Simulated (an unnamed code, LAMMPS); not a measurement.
# How settings change the result for glassy 77ZrO2-23SiO2 (mol %) (90 atoms), part 3 of 3

One fixed geometry of glassy 77ZrO2-23SiO2 (mol %) (90 atoms) is solved on a ladder of settings. A setting counts as converged where the r.m.s. difference of forces stays under 1 % of the r.m.s. force.

unnamed code; Kohn-Sham DFT, PBE, PAW (set soft_2), plane waves.

The cell: 23 Zr, 7 Si and 60 O. The quench rate of 50 K/ps is many orders above laboratory rates. The network of bonds at the start is that of the classical potential that made the cell. Only the Γ point is sampled in the main run, in a cell whose shortest periodic width is 11 Å.

So far. Step 9 (Functional r2SCAN (500 eV)): Forces differ from the reference by 109 meV/Å r.m.s., 14 % of their size; the pressure by -3.7 GPa and the gap by +0.42 eV. It took 53 s and 10 cycles; the reference's time can't be set against it, since the two runs asked for unlike analyses. Step 10 (R2SCAN+rVV10 (500 eV)): Forces differ from the reference by 97 meV/Å r.m.s., 13 % of their size; the pressure by -4.8 GPa and the gap by +0.42 eV.

### Step 11. Cutoff 300 eV

The basis is cut, and this run measures the price in accuracy. It goes from 420 to 300 eV.

This step: Kohn-Sham DFT, PBE, PAW (set soft_2), plane waves (unnamed code).

File input.yaml:

```yaml
crystal:
  lattice:
    - [10.55091, 0.0, 0.0]
    - [0.0, 10.55091, 0.0]
    - [0.0, 0.0, 10.55091]
  atoms:
    [... the 90 atom lines of step 3 ...]
kpoints:
  mp_grid: { grid: [1, 1, 1] }
hamiltonian:
  xc: pbe
scf:
  occupations: { method: fixed }
output:
  forces: true
  stress: true
  populations: true
  dos:
    method: { smearing: { sigma: 0.15 } }
    de: 0.1
    projected: { site_lists: { O: [O], Si: [Si], Zr: [Zr] } }
  eigenvalues: true
basis:
  ecutwfc: "300 eV"
```

Started as:

```
dft run input.yaml --threads 4 --pin off --max-ram 8192MiB --backend cpu --events-out ev --progress --plain --runs-dir out
```

Numbers of over 12 decimals in the logs are rounded to 6 here.

The log of the run:

```text
Warning: basis.ecutwfc = 300 eV is below the records' recommended 420 eV, and the density's cutoff is lower with it unless basis.ecutrho_ratio is high enough to keep the records' density cutoff: compare with a run at a higher cutoff
[...]
Crystal: 90 atoms, lattice volume = 1174.545 Å³
Basis set: ecut = 300 eV, 13949 PW (Γ), exchange–correlation on 120×120×120 points (8 copies of the dense FFT grid, shifted against one another)
Bands: 422, of which v1, the nominal top of the filled ones, is band 332 counted from 1 (331 counted from 0)
Symmetry: 1 space group operations
[...]
k-points: 1
[...]
SCF iter   1: F=—  HF=-134826.839417 eV  |F-HF|=—  |Δ(HF+E_count)|=         —  Δρ=1.85e-2  dr2=1.07e0  ethr=1.77e-3  ⟨swp⟩=5.0  Hψ=1392  notcnv=0  defer=87
[...]
SCF iter  11: F=-134826.944206 eV  HF=-134826.944206 eV  |F-HF|=9.37e-9  |Δ(HF+E_count)|=   1.04e-7  Δρ=2.41e-6  dr2=6.61e-8  ethr=1.51e-11  ⟨swp⟩=14.0  Hψ=2108  notcnv=0
SCF 1 converged in 11 iterations: F = -134826.944206 eV  dr2 = 6.61e-8
[...]
SCF converged after 11 iterations
Free energy (F): -134826.944206 eV
[...]
Internal energy: -134826.944206 eV  (E = F + TS)
E sigma→0 (E₀):  -134826.944206 eV
Fermi energy:    7.707519 eV
[...]
--- Forces (eV/Å), atoms counted from 1 ---
  atom   1  Zr    -1.38977805    -0.05801896     0.72381172
  atom   2  Zr     0.49312910     1.14368339     0.53042701
  atom   3  Zr     0.41603895     0.15679123    -1.04908522
  atom   4  Zr     0.04746268    -0.37789423     0.03847096
  atom   5  Zr    -1.30473285    -0.14769905    -0.71108268
  atom   6  Zr     0.29363408     0.38403467     0.21715389
  atom   7  Zr     0.42569359     0.74372112     0.16436026
  atom   8  Zr     0.22228828     0.72451303    -1.46994839
  atom   9  Zr    -1.46264703    -0.88454464    -0.71975300
  atom  10  Zr    -0.09683203    -0.87983257    -0.26904204
  atom  11  Zr     0.27685918     0.16950430    -1.02540228
  atom  12  Zr     0.29976251     0.14417593     1.42677110
  atom  13  Zr     0.42600879     0.14312523    -0.74164528
  atom  14  Zr    -0.35594806     0.08397903    -0.25380439
[...]
atom  89  O      0.06759686    -0.17049721    -0.67260024
  atom  90  O     -0.09673920    -0.16294961    -0.12975731
  max |Σ_I F_I| component: 1.79e-4 eV/Å
--- Stress (GPa, compression-positive) ---
        3.038933       1.529942       2.540599
        1.529943       0.878613       0.079818
        2.540599       0.079819       1.854624
  P = ⅓ Tr σ = 1.9241 GPa (19.241 kbar)
--- Band table (eV) ---
[...]
--- Löwdin populations: 90 sites ---
  site symbol       q [e]
     0     Zr     10.5507
     1     Zr     10.4556
     2     Zr     10.3683
[...]
89      O      6.6876
  spilling = 0.005480 (of n_electrons = 664.000000)
```

Run time: 17 s. Hardware: 4 threads of Arm Neoverse V1, shared host; peak memory 1.2 GiB; 64 s of CPU time.

The program notes that the cutoff lies under the one recommended for these potentials.

Forces differ from the reference by 37 meV/Å r.m.s., 4.9 % of their size, over a tolerance of 1 %; the energy by +305 meV/atom, the pressure by -0.051 GPa and the gap by -0.010 eV. The setting is coarser than the default on purpose.

### Step 12. What each setting buys

Differences are against the plane-wave reference (Kohn-Sham DFT, PBE, PAW (set soft_2), plane waves), whose r.m.s. force component is 0.759 eV/Å. Energies are set beside the reference only for runs with its functional, potentials and electron count. The program adds a Pulay correction for the finite basis to its stress, so pressure follows the cutoff otherwise than in a code without one. Times are for 4 threads of Arm Neoverse V1, shared host. The reference's time includes ELF and grids, which some other runs skip.

| run | Δ force, r.m.s. (meV/Å) | share of r.m.s. force (%) | Δ energy (meV/atom) | Δ pressure (GPa) | Δ gap (eV) | cycles | time | host memory (GiB) |
| --- | --- | --- | --- | --- | --- | --- | --- | --- |
| reference | - | - | - | - | - | 10 | 27 s | 1.6 |
| functional LDA | 132 | 17.5 | - | -9.45 | -0.0617 | 11 | 25 s | 1.6 |
| cutoff 500 eV | 0.955 | 0.126 | -3.42 | -0.0051 | 2.0e-4 | 10 | 30 s | 2.0 |
| own harder PAW set (930 eV) | 3.83 | 0.505 | - | -0.0432 | -2.0e-4 | 15 | 88 s | 4.9 |
| accuracy low | 0 | 0 | 0 | 0 | 0 | 10 | 25 s | 1.6 |
| k-mesh 2×2×2 | 14.6 | 1.93 | -1.22 | -0.0092 | -0.0669 | 10 | 4.1 min | 5.8 |
| functional r2SCAN (500 eV) | 109 | 14.3 | - | -3.74 | 0.423 | 10 | 53 s | 3.4 |
| r2SCAN+rVV10 (500 eV) | 97.2 | 12.8 | - | -4.81 | 0.418 | 10 | 2.3 min | 4.4 |
| cutoff 300 eV | 37.1 | 4.89 | 305 | -0.0508 | -0.0104 | 11 | 17 s | 1.2 |

### Step 13. The reference in detail

The comparisons rest on this run, so its electronic structure is set out here.

Neighbours are counted within 2.82 Å (O-Zr), 2.12 Å (O-Si), cutoffs set anew for this text.

Length of the force by element and coordination:

| element | coordination | atoms | mean length of the force (eV/Å) | spread | least | most |
| --- | --- | --- | --- | --- | --- | --- |
| O | all | 60 | 0.925 | 0.714 | 0.0948 | 3.63 |
| O | 2 | 14 | 1.70 | 0.964 | 0.221 | 3.63 |
| O | 3 | 41 | 0.691 | 0.394 | 0.0948 | 1.70 |
| O | 4 | 5 | 0.693 | 0.270 | 0.371 | 1.02 |
| Si | all | 7 | 1.50 | 0.855 | 0.334 | 3.10 |
| Zr | all | 23 | 1.36 | 0.673 | 0.386 | 3.04 |
| Zr | 5 | 2 | 1.51 | 0.0733 | 1.43 | 1.58 |
| Zr | 6 | 14 | 1.49 | 0.657 | 0.848 | 3.04 |
| Zr | 7 | 7 | 1.04 | 0.691 | 0.386 | 2.35 |

Löwdin charges by element and coordination (they lack the spilled electrons, 0.044 e an atom on average):

| element | coordination | atoms | mean charge (e) | spread | least | most |
| --- | --- | --- | --- | --- | --- | --- |
| O | all | 60 | -0.705 | 0.0451 | -0.803 | -0.622 |
| O | 2 | 14 | -0.739 | 0.048 | -0.803 | -0.640 |
| O | 3 | 41 | -0.696 | 0.0381 | -0.774 | -0.622 |
| O | 4 | 5 | -0.680 | 0.0407 | -0.755 | -0.644 |
| Si | all | 7 | 1.70 | 0.0249 | 1.67 | 1.74 |
| Zr | all | 23 | 1.49 | 0.0477 | 1.41 | 1.62 |
| Zr | 5 | 2 | 1.50 | 0.0127 | 1.49 | 1.51 |
| Zr | 6 | 14 | 1.50 | 0.0528 | 1.41 | 1.62 |
| Zr | 7 | 7 | 1.48 | 0.0391 | 1.41 | 1.54 |

Density of states as counts of states in windows of 1 eV (from the Fermi level), total and the larger projections:

| from (eV) | to (eV) | total | O p | Zr d |
| --- | --- | --- | --- | --- |
| -10 | -9 | 0.0 | 0.0 | 0.0 |
| -9 | -8 | 2.0 | 1.3 | 0.0 |
| -8 | -7 | 4.0 | 2.7 | 0.2 |
| -7 | -6 | 8.1 | 5.4 | 0.7 |
| -6 | -5 | 24.0 | 17.3 | 3.0 |
| -5 | -4 | 48.9 | 35.4 | 9.4 |
| -4 | -3 | 72.7 | 56.3 | 12.3 |
| -3 | -2 | 71.2 | 59.6 | 8.0 |
| -2 | -1 | 78.0 | 69.7 | 5.4 |
| -1 | 0 | 50.0 | 46.6 | 2.2 |
| 0 | 1 | 1.2 | 1.1 | 0.0 |
| 1 | 3 | 0.0 | 0.0 | 0.0 |
| 3 | 4 | 33.5 | 3.7 | 27.6 |
| 4 | 5 | 55.7 | 7.1 | 44.9 |

With fixed occupations the program's Fermi level is the highest filled level; weight inside the gap is the broadening of levels at its edges.

Between -26 and -10 eV lie 160 more states.

The stored curve holds about 520 of the 664 electrons; the rest, give or take the few that broadening carries across the Fermi level, lie in deeper levels below its range.

The levels nearest the highest filled one (over half full), pooled over k-points and spins:

| level less the highest filled one (eV) | occupation |
| --- | --- |
| -0.391 | 2 |
| -0.347 | 2 |
| -0.288 | 2 |
| -0.150 | 2 |
| -0.0326 | 2 |
| 0 | 2 |
| 3.20 | 0 |
| 3.34 | 0 |
| 3.42 | 0 |
| 3.45 | 0 |
| 3.54 | 0 |
| 3.55 | 0 |

Valence density in the bc plane at fractional x = 0.084, with atoms of Zr and Si and O within 0.2 Å of it. It is the smooth field of the valence electrons, not physical close to the nuclei.

Ten steps, logarithmic in the rise over the least value, from '0' (0.0 e/Å³) to '9' (6.7 e/Å³), each cell a mean:
```
113588753356653223321124442111
112345432123321111110111111011
332233211111110000001121110123
764322222221100000012333211246
986322356542100000013454322469
985322579963100000012455443468
653112589974110110012334454345
221001367753112332111123444222
000000123322123554311123443211
000000011111124665321135775310
100000012222123554311247997421
211000124553212332110136887532
332100135765211111000023565333
432111235664210000000001233223
322111223442100011110001244433
211223322211000122221112467753
222344321000000134432113689863
224555321000001134455423589863
334554311000111124677643456644
764433211111222224688753233467
886322111234433223577644544588
886444322467764334444457886688
765578753588875345432368996567
434699864578875345432257875334
```
Columns run along b (10.6 Å), rows up along c (10.6 Å). Atoms in or near the plane, at fractional coordinates: Zr at (0.99, 0.11), Si at (0.92, 0.43), O at (0.28, 0.73), O at (0.17, 0.01), O at (0.81, 0.05), O at (0.87, 0.29), O at (0.00, 0.79).

ELF in the bc plane at fractional x = 0.084, with atoms of Zr and Si and O within 0.2 Å of it. It is the smooth field of the valence electrons, not physical close to the nuclei.

Ten even steps from '_' (0.00) to '@' (0.82), each cell a mean:
```
__..++%%@@%%@@%%::..==####==....++##**==..__--**%%##++..____
......==##%%##==..____....______::--::..______......______..
**==......::....________________________..::::....____..==**
@@@@**....____::--::..________________..==**##**--__..==%%@@
**@@%%--__..--%%@@%%**--______________--**%%%%##--....++@@%%
##@@%%==__::%%@@##%%@@##::____________::**%%##++::::..--%%@@
@@%%**::__--@@@@**##@@##::____..::..____::====::--==--::++@@
++++::____::##@@@@@@##==__..--++**++::____......::--::....==
..________..--++**==::____--##%%@@%%++..____..::----::..____
__________________________==%%@@@@@@**::__..++%%@@@@%%++::__
______________..--==--::..::**%%%%%%++..__::%%@@%%##@@##--__
::::::..____::**%%@@%%##::__::======::____::##@@@@@@@@##::..
====--::____==##@@@@@@@@++..____..________..==##%%@@##--..--
++==--::____::##@@@@@@@@++..__________________..----..::..--
--::..________::**%%%%**--______......__________::++**==::::
..____........__..----::______::====--::..____--##@@@@@@##--
__..--++==::..________________--++**++::..__..++@@%%++%%%%++
__::**%%##++--..______________..====----==--..==@@@@##@@@@==
....==%%%%##==..__________..____..::++%%@@%%--..++%%@@%%==::
%%**::--++==::__________..::::..__::##@@@@@@==......::::++%%
++@@++........______..----..........==%%%%**--++****::==@@**
++@@**::++****--__--%%@@%%**....--==----::::**@@%%@@##==%%**
@@##--**@@@@@@##::**@@####@@--::**%%##==..::%%%%++##%%--**@@
--..==@@%%++%%@@--++@@%%%%@@--::##@@%%++..::##@@@@@@%%--..--
```
Columns run along b (10.6 Å), rows up along c (10.6 Å). Atoms in or near the plane, at fractional coordinates: Zr at (0.99, 0.11), Si at (0.92, 0.43), O at (0.28, 0.73), O at (0.17, 0.01), O at (0.81, 0.05), O at (0.87, 0.29), O at (0.00, 0.79).

Forces differ by site in this geometry: O atoms with 2 neighbours bear 1.7 eV/Å on average, against 0.69 eV/Å for those with 3. Mean Löwdin charges: O -0.70, Si +1.70, Zr +1.49 e (they miss 0.60 % of the electrons, so they add up to more than the cell's charge). The largest share in the top eV of filled states is O p (94 % of the projected weight), and in the lowest eV of empty states Zr d (84 % of the projected weight).

### Step 14. Structure statistics

Bonds and neighbours are counted at the geometry of the runs.

Density 4.60 g/cm³, 13.05 Å³ an atom.

Pair distribution functions g(r), in bins of 0.2 Å:

| r (Å) | total | O-O | O-Zr | O-Si | Zr-Zr | Zr-Si | Si-Si |
| --- | --- | --- | --- | --- | --- | --- | --- |
| 1.50 | 0.52 | 0.00 | 0.00 | 5.00 | 0.00 | 0.00 | 0.00 |
| 1.70 | 0.72 | 0.00 | 0.00 | 6.90 | 0.00 | 0.00 | 0.00 |
| 1.90 | 0.06 | 0.00 | 0.17 | 0.00 | 0.00 | 0.00 | 0.00 |
| 2.10 | 3.00 | 0.00 | 8.84 | 0.00 | 0.00 | 0.00 | 0.00 |
| 2.30 | 0.38 | 0.00 | 1.12 | 0.00 | 0.00 | 0.00 | 0.00 |
| 2.50 | 0.67 | 1.30 | 0.28 | 0.00 | 0.00 | 0.00 | 0.00 |
| 2.70 | 1.26 | 2.72 | 0.14 | 0.00 | 0.00 | 0.00 | 0.00 |
| 2.90 | 1.00 | 2.02 | 0.24 | 0.13 | 0.00 | 0.35 | 0.00 |
| 3.10 | 0.94 | 1.67 | 0.11 | 0.36 | 1.08 | 0.60 | 4.04 |
| 3.30 | 0.84 | 1.03 | 0.24 | 0.63 | 2.11 | 2.41 | 0.00 |
| 3.50 | 0.99 | 0.68 | 0.61 | 1.45 | 2.59 | 4.08 | 0.00 |
| 3.70 | 0.95 | 0.62 | 0.96 | 1.15 | 2.46 | 1.73 | 0.00 |
| 3.90 | 1.02 | 0.68 | 1.06 | 2.12 | 1.77 | 0.38 | 1.21 |
| 4.10 | 1.01 | 0.88 | 1.19 | 1.33 | 0.96 | 0.18 | 1.09 |
| 4.30 | 0.97 | 0.71 | 1.28 | 1.39 | 0.57 | 0.31 | 4.06 |
| 4.50 | 1.16 | 0.82 | 1.77 | 1.11 | 0.35 | 1.28 | 0.00 |
| 4.70 | 1.03 | 0.81 | 1.49 | 0.71 | 0.56 | 0.92 | 1.73 |
| 4.90 | 1.05 | 1.16 | 1.25 | 0.51 | 0.44 | 0.60 | 0.00 |
| 5.10 | 1.08 | 1.22 | 0.93 | 0.94 | 0.88 | 1.45 | 1.50 |

Bonds by pair of elements; cutoffs follow the first minimum of g(r), held within bounds set by covalent radii, and pairs that aren't listed don't count as bonded (cutoffs were set anew for this text, so counts can differ from the run's own analysis):

| pair A-B | cutoff (Å) | bonds | mean length (Å) | spread (Å) | shortest (Å) | B about A | A about B |
| --- | --- | --- | --- | --- | --- | --- | --- |
| O-Zr | 2.82 | 143 | 2.15 | 0.122 | 1.99 | 2.38 | 6.22 |
| O-Si | 2.12 | 28 | 1.62 | 0.049 | 1.51 | 0.467 | 4 |

How many atoms have how many bonded neighbours:

| element | mean | 2 | 3 | 4 | 5 | 6 | 7 |
| --- | --- | --- | --- | --- | --- | --- | --- |
| O | 2.85 | 14 | 41 | 5 | 0 | 0 | 0 |
| Si | 4 | 0 | 0 | 7 | 0 | 0 | 0 |
| Zr | 6.22 | 0 | 0 | 0 | 2 | 14 | 7 |

Bond angles, per cent of each kind in bins of 5°:

| angle (°) | O-Zr-O | Zr-O-Zr | O-Si-O | Si-O-Zr |
| --- | --- | --- | --- | --- |
| 55–60 | 0.3 | 0.0 | 0.0 | 0.0 |
| 60–65 | 0.5 | 0.0 | 0.0 | 0.0 |
| 65–70 | 3.2 | 0.0 | 0.0 | 0.0 |
| 70–75 | 8.5 | 0.0 | 0.0 | 0.0 |
| 75–80 | 13.5 | 0.0 | 0.0 | 0.0 |
| 80–85 | 11.7 | 1.6 | 0.0 | 0.0 |
| 85–90 | 9.6 | 1.6 | 0.0 | 0.0 |
| 90–95 | 7.7 | 6.5 | 2.4 | 2.4 |
| 95–100 | 7.7 | 12.9 | 7.1 | 7.3 |
| 100–105 | 2.9 | 21.0 | 23.8 | 0.0 |
| 105–110 | 4.0 | 9.7 | 21.4 | 4.9 |
| 110–115 | 1.9 | 9.7 | 28.6 | 2.4 |
| 115–120 | 2.6 | 4.8 | 9.5 | 7.3 |
| 120–125 | 2.1 | 7.3 | 2.4 | 4.9 |
| 125–130 | 1.6 | 8.1 | 4.8 | 14.6 |
| 130–135 | 2.6 | 5.7 | 0.0 | 19.5 |
| 135–140 | 1.9 | 3.2 | 0.0 | 7.3 |
| 140–145 | 2.1 | 3.2 | 0.0 | 4.9 |
| 145–150 | 1.9 | 2.4 | 0.0 | 9.8 |
| 150–155 | 2.4 | 0.8 | 0.0 | 2.4 |
| 155–160 | 3.2 | 0.0 | 0.0 | 7.3 |
| 160–165 | 3.5 | 0.8 | 0.0 | 0.0 |
| 165–170 | 2.6 | 0.8 | 0.0 | 4.9 |
| 170–175 | 1.1 | 0.0 | 0.0 | 0.0 |
| 175–180 | 1.1 | 0.0 | 0.0 | 0.0 |

Bond angles (no mean is given where the spread exceeds 20°):

| angle | count | mean (°) | spread (°) |
| --- | --- | --- | --- |
| O-Zr-O | 377 | - | - |
| Zr-O-Zr | 124 | 113 | 17 |
| O-Si-O | 42 | 109 | 7.3 |
| Si-O-Zr | 41 | 131 | 18.6 |
| Si-O-Si | 2 | 149 | 10.2 |

Bond length by coordination (bonds to H left out):

| element | coordination | atoms | mean bond length (Å) |
| --- | --- | --- | --- |
| O | 2 | 14 | 1.85 |
| O | 3 | 41 | 2.09 |
| O | 4 | 5 | 2.21 |
| Zr | 5 | 2 | 2.06 |
| Zr | 6 | 14 | 2.13 |
| Zr | 7 | 7 | 2.21 |

First main peaks of g(r), for some of the pairs, lie near 2.7 Å (O-O), 2.1 Å (O-Zr), 1.6 Å (O-Si) and 3.5 Å (Zr-Si). With the cutoffs above, 68 % of O atoms have 3, all Si atoms have 4 and 61 % of Zr atoms have 6 bonded neighbours.

The surroundings of O75, which bears the longest force, nearest first, numbered as they follow in the input and with coordinates relative to it.

| atom | x | y | z | distance (Å) | bonds | Löwdin charge (e) | Fx | Fy | Fz (eV/Å) |
| --- | --- | --- | --- | --- | --- | --- | --- | --- | --- |
| O75 | 0.00 | 0.00 | 0.00 | 0.00 | 2 | -0.73 | -3.33 | -1.04 | 1.03 |
| Si30 | 1.32 | 0.41 | -0.62 | 1.51 | 4 | 1.68 | 3.08 | 0.19 | -0.29 |
| Zr23 | -0.40 | -1.50 | 1.30 | 2.02 | 6 | 1.47 | 1.79 | 1.15 | 0.54 |
| O77 | 2.42 | 0.67 | 0.59 | 2.58 | 3 | -0.72 | 0.31 | 0.07 | 0.81 |
| O34 | 1.25 | 1.66 | -1.62 | 2.63 | 3 | -0.74 | -0.54 | 0.83 | -1.04 |
| O48 | 1.44 | -2.38 | 0.52 | 2.83 | 3 | -0.74 | -0.66 | -0.37 | 0.44 |
| O54 | 2.35 | -0.51 | -1.53 | 2.85 | 4 | -0.76 | 0.45 | -0.54 | -0.74 |
| O58 | -1.43 | -2.48 | -0.26 | 2.88 | 4 | -0.66 | -0.72 | 0.12 | -0.69 |
| O69 | -0.08 | -0.40 | 3.00 | 3.02 | 3 | -0.70 | 0.01 | 0.18 | 0.30 |
| O57 | -1.90 | -0.25 | -2.38 | 3.06 | 2 | -0.70 | -0.52 | -0.24 | 0.08 |
| O80 | 0.00 | 3.05 | 0.80 | 3.16 | 2 | -0.76 | 0.07 | -0.18 | -1.85 |

The column of bonds counts only the pairs O-Zr within 2.82 Å, O-Si within 2.12 Å; other neighbours, such as metal atoms beside each other in a compound, aren't counted, and periodic images can show an atom twice.

### Step 15. Summary of results

```json
{"free energy per atom": "-1498.3820 eV/atom", "pressure": "1.975 GPa", "r.m.s. force component": "0.759 eV/Å", "gap (highest filled to lowest empty level)": "3.197 eV", "wall time of the 9 DFT runs": "11 min"}
```

**Reading.** Tightening the reference moves its forces by 0.13 % with a cutoff of 500 eV and 1.9 % with the k-mesh 2×2×2, so it isn't converged in k-sampling. Of the other numerical variants, cutoff 300 eV (4.9 %) lies over 1 %. Accuracy low had no effect here: forces stay within 0.002 meV/Å and the energy within 0.002 meV/atom. Among the changes of functional, dispersion, potentials or spin set against this reference, functional LDA moves the forces most, by 132 meV/Å r.m.s. (17 %).

The highest filled and lowest empty levels differ by 3.20 eV (at Γ alone); a semilocal functional tends to put such gaps too low. In a disordered cell it changes from sample to sample, and tail or defect levels can set it. Forces differ by site in this geometry: O atoms with 2 neighbours bear 1.7 eV/Å on average, against 0.69 eV/Å for those with 3. With the cutoffs above, 68 % of O atoms have 3, all Si atoms have 4 and 61 % of Zr atoms have 6 bonded neighbours.

What to keep in mind: The geometry was minimised with a classical potential after classical dynamics and isn't relaxed at this level: its force components are 0.76 eV/Å r.m.s. The pressure of 2.0 GPa belongs to a cell and atoms that aren't relaxed at this level.

[Logs are printed without paths, hosts, clocks, repeated set-up lines and the standing remarks that a program may print on its own settings, such as how far it seeks lower states.]

[Hosts, paths, dates, database ids (printed as entryN), source tags and the programs' standing remarks are cut or masked in the printed files.]
